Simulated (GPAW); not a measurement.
Computed results, one entry a study.

```json
{"subject": "VSi2N4 monolayer in an electric field", "lattice_ang": [[2.8582, -0.0, 0.0], [-1.4291, 2.4752, 0.0], [0.0, 0.0, 20.9818]], "atoms": [["N", 0.0, 0.0, 0.3336], ["Si", 0.3333, 0.6667, 0.3599], ["N", 0.3333, 0.6667, 0.4439], ["V", 1.0, 1.0, 0.5], ["N", 0.3333, 0.6667, 0.5561], ["Si", 0.3333, 0.6667, 0.6401], ["N", 0.0, 0.0, 0.6664]], "method": "GPAW, PAW setups; slab in vacuum (and 2 further levels or steps)", "program": "GPAW 26.7.0", "settings_of_one_run": "mode pw, cutoff 500 eV, PBE, k mesh (12, 12), fermi-dirac smearing, smearing width 0.05 eV, nbands 200, dipole on, probe 4.8 Å, vac 7 Å, collinear spin, starting moments 0 0 0 1 0 0 0 μB", "cost": "9 runs, 89 min in all on 1 thread of Arm Neoverse V2, shared host (the runs of this entry)", "notes": "One magnetic start was tried; another order may lie lower. The layer’s cell and atoms come from the relaxation; spin-orbit coupling and temperature are left out.", "results": {"work_function_upper_and_lower_face": "5.569 and 5.590 eV", "dipole_along_the_normal": "8.2e-4 e Å", "induced_dipole_per_field": "0.309 e Å per V/Å", "out_of_plane_polarisability_per_area_alpha_eps_0_a": "7.91 Å"}}
```

[Logs are printed without paths, hosts, clocks, repeated set-up lines and the standing remarks that a program may print on its own settings, such as how far it seeks lower states.]

[Hosts, paths, dates, database ids (printed as entryN), source tags and the programs' standing remarks are cut or masked in the printed files.]
